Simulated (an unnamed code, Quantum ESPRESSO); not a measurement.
# 1T-ZrSe2, 1 layer: the upper vacuum level over the valence top of the mesh at a withheld member of a series

How the rows were computed: Quantum ESPRESSO 7.5, PBE, GBRV ultrasoft. Cell and atoms are first relaxed; each strained cell is then held and the atoms relax in it. A periodic run with 15 Å of vacuum in the starting cell gives the vacuum levels, and bands follow along a path. The series steps biaxial strain.

| biaxial strain | upper vacuum level over the valence top of the mesh (eV) |
| --- | --- |
| -3 % | 5.311 |
| -2 % | 5.419 |
| 0 % | 5.618 |
| 1 % | 5.707 |
| 2 % | 5.789 |
| 3 % | 5.864 |
| 4 % | 5.933 |

To predict: What is the upper vacuum level over the valence top of the mesh at −1 %?

By hand: The rows at -2 % and 0 % give a slope of (5.618 − (5.419))/(0 − (−2)) = 0.0995, so a straight line gives 5.518 eV. A parabola through these and the row at -3 % gives 5.521 eV.

**The withheld run.** 5.522 eV. The line misses by −0.004 and the parabola by −0.001 eV. Both misses are under 5 % of the step from the nearer row.

**Limits.** Semilocal gaps are too small; the 1×1 cell can't ripple over many cells under compression as a free sheet would. No spin-orbit coupling. Members without a usable value, or on the other side of zero field or charge, are not listed.

Wall times in the study that this comes from, which may hold more runs than are used here (PBE, ZrSe2, 3 atoms), all on 8 MPI ranks of Arm Neoverse V2, shared host:

| program | run | k-mesh | cutoff | runs | wall time |
| --- | --- | --- | --- | --- | --- |
| Quantum ESPRESSO's pw.x | relaxation of atoms | 12×12×1 | 50 Ry | 9 | 13 to 64 s each |
| Quantum ESPRESSO's pw.x | SCF | 12×12×1 | 40 Ry | 9 | 7.6 to 8.5 s each |
| Quantum ESPRESSO's pp.x | post-processing | – | – | 9 | 0.83 to 0.86 s each |
| Quantum ESPRESSO's pw.x | bands at fixed density | – | 40 Ry | 9 | 12 to 13 s each |

Each time is that of one step. Some steps read the files of earlier runs, which need not all be listed here.
